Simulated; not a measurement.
Computed results, one entry a study.

```json
{"subject": "The arsenene bilayer (AB) between two gates", "lattice_ang": [[3.6692, 0.0, -0.0], [-1.8346, 3.1776, -0.0], [0.0, 0.0, 40.7245]], "atoms": [["As", 0.6667, 0.3333, 0.4395], ["As", 0.3333, 0.6667, 0.4726], ["As", 0.0, 0.0, 0.5274], ["As", 0.6667, 0.3333, 0.5605]], "method": "plane-wave DFT, PBE-D3(BJ), built-in PAW (and 1 further level or step)", "program": "unnamed code", "settings_of_one_run": "cutoff 420 eV, 78×78×1 k-mesh, Fermi-Dirac occupations, smearing width 0.02585 eV, 2 layers, stack arsenene bilayer (AB), gates two, alike, added electrons 0, PAW set soft 2, distance from the layer to a gate 5 Å", "cost": "15 runs, 72 min in all on 4 threads of Arm Neoverse V1, shared host (the runs of this entry)", "notes": "The program’s warnings: xc potential rough in thin density. Spin-orbit coupling is left out.", "results": {"gap_with_uncharged_gates": "0.0929 eV", "gate_voltage_at_10x1e13_holes_per_cm2": "-3.60 V", "gate_voltage_at_10x1e13_electrons_per_cm2": "+3.45 V", "total_capacitance_near_8x1e13_holes_per_cm2": "4.38 µF/cm²"}}
```

[Logs are printed without paths, hosts, clocks, repeated set-up lines and the standing remarks that a program may print on its own settings, such as how far it seeks lower states.]

[Hosts, paths, dates, database ids (printed as entryN), source tags and the programs' standing remarks are cut or masked in the printed files.]

[Maps of the electrostatic potential energy from the program leave out the sawtooth potential of an applied field or a dipole correction, so their vacuum need not be flat; planar profiles and work functions include it.]
